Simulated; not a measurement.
Entries from a set of simulations; values are calculated unless marked as measured.

```
Stack of Al2S2 under alpha-Ga2S3 ferroelectric layer, shifted by two thirds of t
1.0
     3.57952    0.00000    0.00000
    -1.78976    3.09995    0.00000
     0.00000    0.00000   31.76036
S Al Ga
5 2 2
Direct
  0.33333 0.66667 0.28337
  0.33333 0.66667 0.43106
  0.66667 0.33333 0.52883
  0.00000 0.00000 0.63178
  0.66667 0.33333 0.71663
  0.00000 0.00000 0.31674
  0.00000 0.00000 0.39781
  0.00000 0.00000 0.56249
  0.33333 0.66667 0.68024
# method: plane-wave DFT, PBE-D3(BJ), built-in PAW (and 1 further level or step)
# program: unnamed code
# settings of one run: cutoff 420 eV, 18×18×1 k-mesh, smearing width 0.02585 eV, 2 layers, PAW set soft 2
# cost: 9 runs, 6.7 min in all on 4 threads of Arm Neoverse V1, shared host (the runs of this entry)
# notes: The program’s warnings: xc potential rough in thin density. Semilocal functionals give gaps that are too small, and excitons are not included. Spin-orbit coupling is left out.
# gap without field: 1.10 eV
# ionisation energy, upper face: 6.75 eV
# electron affinity, upper face: 5.65 eV
# step between the vacuum levels: 1.49 eV
# equivalent conductor thickness, atoms held: 13.8 Å
```

[Logs are printed without paths, hosts, clocks, repeated set-up lines and the standing remarks that a program may print on its own settings, such as how far it seeks lower states.]

[Hosts, paths, dates, database ids (printed as entryN), source tags and the programs' standing remarks are cut or masked in the printed files.]

[Maps of the electrostatic potential energy from the program leave out the sawtooth potential of an applied field or a dipole correction, so their vacuum need not be flat; planar profiles and work functions include it.]
